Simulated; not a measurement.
# Simulated STM of Cu(100)-p(2x2)-Pb, hollow site, part 2 of 3

Wanted: filled- and empty-state images of Cu(100)-p(2x2)-Pb, hollow site.

Plane-wave DFT, PBE, built-in PAW (the session's first sound run).

So far, work function, upper face (eV): step 2 (relaxing the slab) 3.93.

### Step 3. Images and spectra

This step: plane-wave DFT, PBE, built-in PAW; Tersoff-Hamann images.

In the Tersoff-Hamann model the current follows the density of the states between the Fermi level and the bias, at the tip's place. That density is a faint tail, so the mesh is dense, empty bands are added and converged tightly, and narrow windows give the spectrum.

File input.yaml:

```yaml
crystal:
  lattice:
    - [5.1053109602, 0.0, 0.0]
    - [0.0, 5.1053109602, 0.0]
    - [0.0, 0.0, 24.6012092764]
  atoms:
    - { symbol: Cu, position: [0.25, 0.25, 0.3455114708] }
    - { symbol: Cu, position: [0.25, 0.75, 0.3455114708] }
    - { symbol: Cu, position: [0.75, 0.25, 0.3455114708] }
    - { symbol: Cu, position: [0.75, 0.75, 0.3455114708] }
    - { symbol: Cu, position: [0.0, 0.0, 0.4188818478] }
    - { symbol: Cu, position: [0.0, 0.5, 0.4188818478] }
    - { symbol: Cu, position: [0.5, 0.0, 0.4188818478] }
    - { symbol: Cu, position: [0.5, 0.5, 0.4188818478] }
    - { symbol: Cu, position: [0.25, 0.25, 0.4930408055] }
    - { symbol: Cu, position: [0.25, 0.75, 0.4933853895] }
    - { symbol: Cu, position: [0.75, 0.25, 0.4933853895] }
    - { symbol: Cu, position: [0.75, 0.75, 0.4929660496] }
    - { symbol: Cu, position: [-0.0035126256, -0.0035126256, 0.566978642] }
    - { symbol: Cu, position: [-0.0035126256, 0.5035126256, 0.566978642] }
    - { symbol: Cu, position: [0.5035126256, -0.0035126256, 0.566978642] }
    - { symbol: Cu, position: [0.5035126256, 0.5035126256, 0.566978642] }
    - { symbol: Pb, position: [0.25, 0.25, 0.6505311995] }
kpoints:
  mp_grid: { grid: [12, 12, 1] }
hamiltonian:
  xc: pbe
scf:
  occupations: { method: fermi_dirac, width: 0.05 }
  convergence: { dr2_threshold: 1.0e-09 }
  n_extra_bands: 33
efield:
  axis: 3
  dipole_correction: true
  ramp_position: 0.97
  ramp_width: 0.06
output:
  band_densities:
    - { e_range: [-0.1, 0] }
    - { e_range: [-0.5, 0] }
    - { e_range: [-1.0, 0] }
    - { e_range: [0, 0.1] }
    - { e_range: [0, 0.5] }
    - { e_range: [0, 1.0] }
    - { e_range: [-2.0, -1.8] }
    - { e_range: [-1.8, -1.6] }
    - { e_range: [-1.6, -1.4] }
    - { e_range: [-1.4, -1.2] }
    - { e_range: [-1.2, -1.0] }
    - { e_range: [-1.0, -0.8] }
    - { e_range: [-0.8, -0.6] }
    - { e_range: [-0.6, -0.4] }
    - { e_range: [-0.4, -0.2] }
    - { e_range: [-0.2, 0.0] }
    - { e_range: [0.0, 0.2] }
    - { e_range: [0.2, 0.4] }
    - { e_range: [0.4, 0.6] }
    - { e_range: [0.6, 0.8] }
    - { e_range: [0.8, 1.0] }
    - { e_range: [1.0, 1.2] }
    - { e_range: [1.2, 1.4] }
    - { e_range: [1.4, 1.6] }
    - { e_range: [1.6, 1.8] }
    - { e_range: [1.8, 2.0] }
  band_residual_tolerance: 0.0001
  dos: { projected: true, e_range: [-5, 4] }
  write_potential: true
  write_density: true
  volumetric_format: npy
```

Launch:

```console
$ dft run input.yaml --threads 4 --pin off --max-ram 12288MiB --backend cpu --events-out ev --progress --plain --runs-dir out
```

Numbers of over 12 decimals in the logs are rounded to 6 here.

The program printed:

```text
[...]
Crystal: 17 atoms, lattice volume = 641.211 Å³
Basis set: ecut = 420 eV, 12491 PW (Γ)
Bands: 192, of which v1, the nominal top of the filled ones, is band 159 counted from 1 (158 counted from 0)
Symmetry: 8 space group operations
[...]
k-points: 28 of 144
[...]
SCF iter   1: F=—  HF=-117904.731452 eV  |F-HF|=—  |Δ(HF+E_count)|=         —  Δρ=2.29e-3  dr2=6.04e-1  ethr=1.77e-3  p=0.044 e·Å  D=1.23e-2 V/Å  ΔV_dip=-0.30 eV  dr2_dipole=3.18e-1  V_vac-E_F(+/−)=4.09/4.39 eV  ⟨swp⟩=7.5  Hψ=22400  notcnv=0  defer=454
[...]
SCF iter  14: F=-117904.729419 eV  HF=-117904.729419 eV  |F-HF|=4.60e-9  |Δ(HF+E_count)|=   3.90e-9  Δρ=2.47e-7  dr2=3.71e-10  ethr=1.00e-12  p=0.095 e·Å  D=2.69e-2 V/Å  ΔV_dip=-0.66 eV  dr2_dipole=6.27e-11  V_vac-E_F(+/−)=3.92/4.58 eV  ⟨swp⟩=20.1  Hψ=27608  notcnv=0
SCF 1 converged in 14 iterations: F = -117904.729419 eV  dr2 = 3.71e-10
[...]
SCF converged after 14 iterations
Free energy (F): -117904.729419 eV
[...]
Internal energy: -117904.671385 eV  (E = F + TS)
E sigma→0 (E₀):  -117904.700402 eV
Entropy (-TS):   -0.058034 eV (-3.414 meV/atom)
Fermi energy:    2.679568 eV
Dipole field:    D = 0.026949 V/Å  (p = 0.095495 e·Å, saw-weighted, corrected)
Work function:   Φ+ = 3.9217 eV   Φ− = 4.5847 eV
[...]
--- Band table (eV; the first three rows and the last of 28) ---
  k-point 0: bands = [... 155 lower, 2.1990, 2.3068, 2.3314, 2.4319, 2.5144, 2.6660, 2.6660, 3.1831, ... 29 higher]
  k-point 1: bands = [... 155 lower, 2.1302, 2.2819, 2.3749, 2.4629, 2.5676, 2.7295, 3.1777, 3.2022, ... 29 higher]
  k-point 2: bands = [... 155 lower, 2.2035, 2.2867, 2.4581, 2.5783, 2.6597, 2.9292, 3.2593, 3.5857, ... 29 higher]
  k-point 27: bands = [... 155 lower, 1.3222, 1.4666, 1.4950, 2.3598, 2.3598, 2.7408, 2.8391, 3.9552, ... 29 higher]
--- Band densities, each state counted as filled ---
  window                                       electrons  max residual (eV)  cut levels
  e_range: [-0.1, 0]                            1.083333             3.9e-6           0
  e_range: [-0.5, 0]                            3.527778             3.9e-6           0
  e_range: [-1, 0]                              6.652778             3.9e-6           0
  e_range: [0, 0.1]                             0.486111             6.3e-6           0
  e_range: [0, 0.5]                             2.694444             2.3e-5           0
  e_range: [0, 1]                               5.777778             2.3e-5           0
  e_range: [-2, -1.8]                          14.388889             1.3e-6           0
  e_range: [-1.8, -1.6]                        15.444444             1.2e-6           0
  e_range: [-1.6, -1.4]                        10.833333             1.5e-6           0
  e_range: [-1.4, -1.2]                         2.166667             1.2e-6           0
  e_range: [-1.2, -1]                           1.555556             2.0e-6           0
  e_range: [-1, -0.8]                           1.388889             1.0e-6           0
  e_range: [-0.8, -0.6]                         0.902778             1.3e-6           0
  e_range: [-0.6, -0.4]                         1.361111             9.8e-7           0
  e_range: [-0.4, -0.2]                         1.569444             1.2e-6           0
  e_range: [-0.2, 0]                            1.430556             3.9e-6           0
  e_range: [0, 0.2]                             1.277778             2.3e-5           0
  e_range: [0.2, 0.4]                           0.722222             2.2e-5           0
  e_range: [0.4, 0.6]                           1.583333             2.1e-5           0
  e_range: [0.6, 0.8]                           1.111111             2.0e-5           0
  e_range: [0.8, 1]                             1.083333             2.0e-5           0
  e_range: [1, 1.2]                             1.263889             2.1e-5           0
  e_range: [1.2, 1.4]                           1.750000             2.1e-5           0
  e_range: [1.4, 1.6]                           0.611111             2.0e-5           0
  e_range: [1.6, 1.8]                           1.166667             2.1e-5           0
  e_range: [1.8, 2]                             0.805556             2.0e-5           0
```

Run time: 3.9 min. Hardware: 4 threads of Arm Neoverse V1, shared host; peak memory 4.8 GiB; 15 min of CPU time.

The column dr2 measures how far the density is from self-consistency, as an energy; F and HF (Harris–Foulkes) agree once it is small.

This step gave:

| Quantity | Value |
| --- | --- |
| energy at zero smearing | -117904.7004 eV |
| work function, upper face | 3.922 eV |
| dipole along the normal | 0.09550 e·Å |
| decay constant at -0.1 V | 1.078 Å⁻¹ |
| decay constant at -0.5 V | 1.073 Å⁻¹ |
| decay constant at -1 V | 1.093 Å⁻¹ |
| decay constant at +0.1 V | 1.166 Å⁻¹ |
| decay constant at +0.5 V | 1.093 Å⁻¹ |
| decay constant at +1 V | 1.023 Å⁻¹ |
| step between the vacuum levels | -0.6630 eV |

Tip height over the top atom over a1 and a2. Constant current at the density 4.099e-06 e/Å^3, sample bias +0.1 V.

Ten even steps from '0' (3.15 Å) to '9' (3.76 Å):
```
456666665432211223
345555554322100122
234444443221000012
223333332210000001
223333332210000001
234444443221000012
345555554322100122
456666665432211223
567777776543222234
678888887654322345
788999988765433456
789999998765433456
789999998765433456
789999998765433456
789999998765433456
788999988765433456
678888887654322345
567777776543222234
```
Columns: a1 from 0 to 0.944; rows upwards: a2 from 0 to 0.944.

Tip height over the top atom over a1 and a2. Constant current at the density 1.932e-05 e/Å^3, sample bias -0.1 V.

Values in Å, 12 rows by 16 columns, each cell a mean:
```
3.32 3.43 3.50 3.54 3.56 3.54 3.49 3.42 3.30 3.16 3.01 2.88 2.83 2.89 3.02 3.18
3.16 3.27 3.35 3.39 3.41 3.39 3.34 3.26 3.13 2.98 2.82 2.68 2.62 2.69 2.83 3.00
3.03 3.15 3.23 3.28 3.30 3.28 3.23 3.14 3.01 2.85 2.67 2.53 2.47 2.54 2.69 2.86
3.09 3.20 3.28 3.33 3.35 3.33 3.28 3.19 3.06 2.91 2.74 2.59 2.54 2.60 2.75 2.92
3.28 3.39 3.46 3.51 3.52 3.50 3.46 3.38 3.26 3.11 2.96 2.83 2.78 2.84 2.98 3.13
3.44 3.54 3.61 3.65 3.66 3.65 3.60 3.53 3.42 3.29 3.14 3.02 2.97 3.03 3.16 3.30
3.59 3.69 3.75 3.79 3.80 3.79 3.75 3.68 3.57 3.45 3.32 3.20 3.16 3.21 3.33 3.46
3.67 3.76 3.82 3.86 3.87 3.86 3.82 3.75 3.65 3.53 3.40 3.29 3.25 3.30 3.41 3.54
3.71 3.79 3.86 3.90 3.91 3.89 3.85 3.79 3.69 3.57 3.44 3.34 3.30 3.35 3.46 3.58
3.69 3.78 3.84 3.88 3.89 3.88 3.84 3.77 3.67 3.55 3.43 3.32 3.28 3.33 3.44 3.57
3.62 3.71 3.77 3.81 3.82 3.81 3.77 3.70 3.59 3.47 3.34 3.23 3.19 3.24 3.35 3.49
3.51 3.60 3.67 3.71 3.73 3.71 3.67 3.60 3.49 3.36 3.22 3.10 3.06 3.11 3.23 3.37
```
Columns: a1 from 0 to 0.944; rows upwards: a2 from 0 to 0.944.

Tip height over the top atom over a1 and a2. Constant current at the density 5.258e-05 e/Å^3, sample bias -0.5 V.

Values in Å, 12 rows by 16 columns, each cell a mean:
```
3.34 3.44 3.50 3.54 3.56 3.54 3.50 3.43 3.32 3.20 3.07 2.97 2.93 2.98 3.09 3.21
3.20 3.30 3.38 3.42 3.43 3.41 3.37 3.30 3.18 3.05 2.91 2.80 2.76 2.81 2.93 3.06
3.10 3.21 3.28 3.33 3.34 3.33 3.28 3.20 3.08 2.94 2.80 2.68 2.63 2.69 2.81 2.96
3.15 3.25 3.32 3.37 3.38 3.36 3.32 3.24 3.12 2.99 2.85 2.73 2.69 2.74 2.86 3.01
3.31 3.40 3.47 3.51 3.52 3.51 3.47 3.39 3.29 3.16 3.03 2.92 2.88 2.93 3.04 3.18
3.45 3.54 3.60 3.64 3.65 3.64 3.60 3.53 3.43 3.31 3.19 3.09 3.05 3.10 3.20 3.32
3.58 3.67 3.73 3.77 3.78 3.76 3.73 3.66 3.56 3.46 3.34 3.25 3.22 3.26 3.35 3.47
3.66 3.74 3.80 3.83 3.84 3.83 3.79 3.73 3.64 3.53 3.42 3.33 3.30 3.34 3.43 3.54
3.69 3.77 3.83 3.86 3.88 3.86 3.83 3.77 3.67 3.57 3.46 3.37 3.34 3.38 3.47 3.58
3.68 3.76 3.82 3.85 3.86 3.85 3.81 3.75 3.66 3.55 3.45 3.36 3.33 3.36 3.46 3.56
3.61 3.69 3.75 3.79 3.80 3.78 3.75 3.68 3.59 3.48 3.37 3.28 3.24 3.28 3.38 3.49
3.51 3.60 3.66 3.70 3.71 3.69 3.65 3.59 3.49 3.38 3.26 3.16 3.13 3.17 3.27 3.39
```
Columns: a1 from 0 to 0.944; rows upwards: a2 from 0 to 0.944.

Tip height over the top atom over a1 and a2. Constant current at the density 7.842e-05 e/Å^3, sample bias -1 V.

Values in Å, 12 rows by 16 columns, each cell a mean:
```
3.35 3.44 3.50 3.54 3.55 3.54 3.50 3.43 3.33 3.22 3.10 3.01 2.97 3.01 3.11 3.23
3.22 3.31 3.38 3.42 3.43 3.41 3.37 3.30 3.20 3.08 2.96 2.86 2.83 2.87 2.97 3.09
3.13 3.22 3.29 3.33 3.34 3.33 3.29 3.21 3.11 2.98 2.86 2.76 2.73 2.77 2.87 3.00
3.17 3.26 3.33 3.37 3.38 3.37 3.32 3.25 3.14 3.03 2.90 2.81 2.77 2.81 2.92 3.04
3.31 3.41 3.47 3.51 3.52 3.51 3.47 3.40 3.29 3.18 3.06 2.97 2.93 2.98 3.07 3.19
3.45 3.53 3.60 3.63 3.65 3.63 3.59 3.53 3.43 3.32 3.20 3.11 3.08 3.12 3.22 3.33
3.58 3.66 3.72 3.76 3.77 3.76 3.72 3.66 3.56 3.46 3.35 3.26 3.23 3.27 3.36 3.47
3.65 3.73 3.79 3.82 3.83 3.82 3.79 3.72 3.63 3.53 3.42 3.34 3.31 3.34 3.43 3.54
3.68 3.76 3.82 3.86 3.87 3.85 3.82 3.76 3.67 3.56 3.46 3.38 3.34 3.38 3.47 3.58
3.67 3.75 3.81 3.84 3.85 3.84 3.81 3.74 3.65 3.55 3.44 3.36 3.33 3.37 3.45 3.56
3.60 3.68 3.74 3.78 3.79 3.78 3.74 3.68 3.58 3.48 3.37 3.28 3.25 3.29 3.38 3.49
3.51 3.59 3.65 3.69 3.70 3.69 3.65 3.58 3.49 3.38 3.27 3.18 3.15 3.19 3.28 3.39
```
Columns: a1 from 0 to 0.944; rows upwards: a2 from 0 to 0.944.

Density over a1 and a2. Constant height 3.5 Å over the top atom, sample bias -0.1 V.

Values in units of 1e-5 e/Å³, 12 rows by 16 columns, each cell a mean:
```
1.4 1.7 2.0 2.1 2.2 2.1 1.9 1.7 1.3 1.0 0.8 0.7 0.6 0.7 0.8 1.1
1.0 1.3 1.5 1.6 1.6 1.6 1.4 1.2 1.0 0.8 0.6 0.5 0.5 0.5 0.6 0.8
0.9 1.0 1.2 1.3 1.3 1.3 1.2 1.0 0.8 0.7 0.5 0.5 0.4 0.5 0.5 0.7
0.9 1.1 1.3 1.4 1.4 1.4 1.3 1.1 0.9 0.7 0.6 0.5 0.5 0.5 0.6 0.7
1.3 1.6 1.8 2.0 2.0 2.0 1.8 1.5 1.2 1.0 0.8 0.6 0.6 0.7 0.8 1.0
1.7 2.1 2.5 2.7 2.8 2.7 2.4 2.1 1.6 1.3 1.0 0.8 0.8 0.9 1.0 1.3
2.4 2.9 3.4 3.8 3.9 3.8 3.4 2.9 2.3 1.8 1.4 1.1 1.1 1.1 1.4 1.8
2.8 3.5 4.1 4.6 4.7 4.5 4.1 3.4 2.7 2.1 1.6 1.3 1.2 1.3 1.6 2.1
3.1 3.8 4.5 5.0 5.2 5.0 4.5 3.8 2.9 2.3 1.7 1.4 1.3 1.4 1.8 2.3
3.0 3.7 4.4 4.8 5.0 4.8 4.3 3.6 2.8 2.2 1.7 1.4 1.3 1.4 1.7 2.2
2.5 3.1 3.6 4.0 4.1 4.0 3.6 3.0 2.4 1.8 1.4 1.2 1.1 1.2 1.5 1.9
2.0 2.4 2.9 3.1 3.2 3.1 2.8 2.4 1.9 1.5 1.2 1.0 0.9 1.0 1.2 1.5
```
Columns: a1 from 0 to 0.944; rows upwards: a2 from 0 to 0.944.

The local density of states 4 A over the top atom by energy, zero at the Fermi level; values in e/(Å³ eV):

```csv
energy (eV),mean over the cell,over Pb (atom 17),over Cu (atom 13)
-1.90,7.2e-6,2.1e-5,6.7e-6
-1.70,6.2e-6,1.7e-5,5.8e-6
-1.50,5.7e-6,1.7e-5,5.3e-6
-1.30,4.9e-6,1.3e-5,4.6e-6
-1.10,8.4e-6,2.3e-5,7.8e-6
-0.90,1.5e-5,3.4e-5,1.5e-5
-0.70,1.0e-5,1.7e-5,1.0e-5
-0.50,2.5e-5,5.7e-5,2.4e-5
-0.30,4.4e-5,9.4e-5,4.2e-5
-0.10,3.7e-5,8.4e-5,3.6e-5
-0.05,6.6e-5,1.6e-4,6.3e-5
0.05,1.3e-5,2.2e-5,1.3e-5
0.10,3.2e-5,7.1e-5,3.1e-5
0.30,2.0e-5,5.1e-5,1.9e-5
0.50,3.6e-5,6.6e-5,3.7e-5
0.70,1.9e-5,3.6e-5,1.9e-5
0.90,1.0e-4,2.1e-4,1.0e-4
1.10,9.1e-5,1.7e-4,9.0e-5
1.30,1.5e-4,2.8e-4,1.4e-4
1.50,4.6e-5,8.4e-5,4.5e-5
1.70,1.6e-4,2.6e-4,1.6e-4
1.90,6.2e-5,1.5e-4,6.0e-5
```

States from 0 to 1 eV. Planar mean of the window's density against height over the top atom:

```csv
height over the top atom (Å),planar mean of the window's density (e/Å³)
1.50,0.00568
1.75,0.00364
2.00,0.00228
2.25,0.00141
2.50,8.6e-4
2.75,5.3e-4
3.00,3.2e-4
3.25,1.9e-4
3.50,1.2e-4
3.75,7.0e-5
4.00,4.2e-5
4.25,2.5e-5
4.50,1.5e-5
4.75,9.0e-6
5.00,5.3e-6
5.25,3.2e-6
5.50,1.9e-6
5.75,1.1e-6
6.00,6.8e-7
6.25,4.1e-7
6.50,2.4e-7
6.75,1.5e-7
7.00,8.9e-8
```

Projected DOS per atom over height of the atomic layer and energy from the Fermi level. Layers: Cu4 Cu4 Cu4 Cu4 Pb from below.

Ten even steps from '0' (0.04 states/eV) to '9' (5.36 states/eV), each cell a mean:
```
00000
00000
00000
00000
00000
00000
00002
00002
00002
00002
00002
00001
10000
96530
95781
85591
66681
35550
24340
15520
12310
01100
```
Columns: height of the atomic layer (Å) from 8.5 to 16.0 (not evenly spaced); rows upwards: energy from the Fermi level (eV) from -4.97 to 3.92.

Band density in the ca plane at fractional y = 0.250, with atoms of Cu and Pb within 0.2 Å of it.

Ten steps, logarithmic in the rise over the least value, from '0' (0.00 × 1e-2 Å⁻³) to '9' (8.31 × 1e-2 Å⁻³), each cell a mean:
```
22333222222222232223334443332110000000000000
23444322222223333223333332221100000000000000
23468621222236874322333222111000000000000000
23469731222237985322333222111000000000000000
23446422222224653222333322211000000000000000
23333222222222233223333333322110000000000000
22333322222222222223344444433210000000000000
12233322222222222223344444554321000000000000
12234322222223433222344333455421000000000000
12258621111236874222344256445431100000000000
12268721111237974222344256545431100000000000
12246522222234653222344345445431000000000000
12233322222222232223344433454321000000000000
12333322222222222223344444443211000000000000
```
Columns run along c (16.0 Å, from fractional 0.28 to 0.93 of the cell), rows up along a (5.1 Å). Atoms in or near the plane, at fractional coordinates: Cu at (0.35, 0.25), Cu at (0.35, 0.75), Cu at (0.49, 0.25), Cu at (0.49, 0.75), Pb at (0.65, 0.25).

Band density in the ca plane at fractional y = 0.250, with atoms of Cu and Pb within 0.2 Å of it.

Values in Å⁻³, 8 rows by 16 columns, each cell a mean:
```
0.01 0.01 0.01 0.01 0.01 0.01 0.01 0.01 0.01 0.01 0.00 0.00 0.00 0.00 0.00 0.00
0.01 0.10 0.01 0.01 0.02 0.16 0.01 0.01 0.01 0.00 0.00 0.00 0.00 0.00 0.00 0.00
0.01 0.06 0.01 0.01 0.02 0.09 0.01 0.01 0.01 0.00 0.00 0.00 0.00 0.00 0.00 0.00
0.01 0.01 0.01 0.01 0.01 0.01 0.01 0.01 0.01 0.01 0.01 0.00 0.00 0.00 0.00 0.00
0.01 0.01 0.01 0.01 0.01 0.01 0.01 0.01 0.02 0.02 0.01 0.00 0.00 0.00 0.00 0.00
0.01 0.09 0.01 0.01 0.02 0.10 0.01 0.01 0.01 0.02 0.02 0.00 0.00 0.00 0.00 0.00
0.01 0.05 0.01 0.01 0.01 0.06 0.01 0.01 0.01 0.02 0.02 0.00 0.00 0.00 0.00 0.00
0.01 0.01 0.01 0.01 0.01 0.01 0.01 0.01 0.02 0.02 0.01 0.00 0.00 0.00 0.00 0.00
```
Columns run along c (16.0 Å, from fractional 0.28 to 0.93 of the cell), rows up along a (5.1 Å). Atoms in or near the plane, at fractional coordinates: Cu at (0.35, 0.25), Cu at (0.35, 0.75), Cu at (0.49, 0.25), Cu at (0.49, 0.75), Pb at (0.65, 0.25).

Band density in the ca plane at fractional y = 0.250, with atoms of Cu and Pb within 0.2 Å of it.

Ten steps, logarithmic in the rise over the least value, from '0' (0.00 Å⁻³) to '9' (0.66 Å⁻³), each cell a mean:
```
12233222222222222222233332221100000000000000
12334321122223443222222222111000000000000000
23468631112236984222222211110000000000000000
23479731112247984212222211100000000000000000
12346521112235763222222221110000000000000000
12333221222222332222222222211100000000000000
12232222222222222222333333322100000000000000
12233222222222222222333333333210000000000000
12334321122223442222333222343211000000000000
12468631112236873122333244334321000000000000
13479731112237984112333245434321000000000000
12346521112234652122333233334321000000000000
12233221122222322222333322343210000000000000
12222222222222222222333333332110000000000000
```
Columns run along c (16.0 Å, from fractional 0.28 to 0.93 of the cell), rows up along a (5.1 Å). Atoms in or near the plane, at fractional coordinates: Cu at (0.35, 0.25), Cu at (0.35, 0.75), Cu at (0.49, 0.25), Cu at (0.49, 0.75), Pb at (0.65, 0.25).

By hand: a state at energy E under a flat barrier decays with κ = 0.512 √(barrier in eV) Å⁻¹. For the window at +0.1 V the mean barrier is 3.92 − (+0.05) = 3.87 eV, so κ = 1.01 Å⁻¹ for states at the zone centre; the fit gives 1.17 Å⁻¹. It is larger, as for states with momentum along the surface, which decay faster.

Over the biases and setpoints the corrugation runs from 0.61 to 1.5 Å.

(Part 2 of 3 ends here.)

[Logs are printed without paths, hosts, clocks, repeated set-up lines and the standing remarks that a program may print on its own settings, such as how far it seeks lower states.]

[Hosts, paths, dates, database ids (printed as entryN), source tags and the programs' standing remarks are cut or masked in the printed files.]
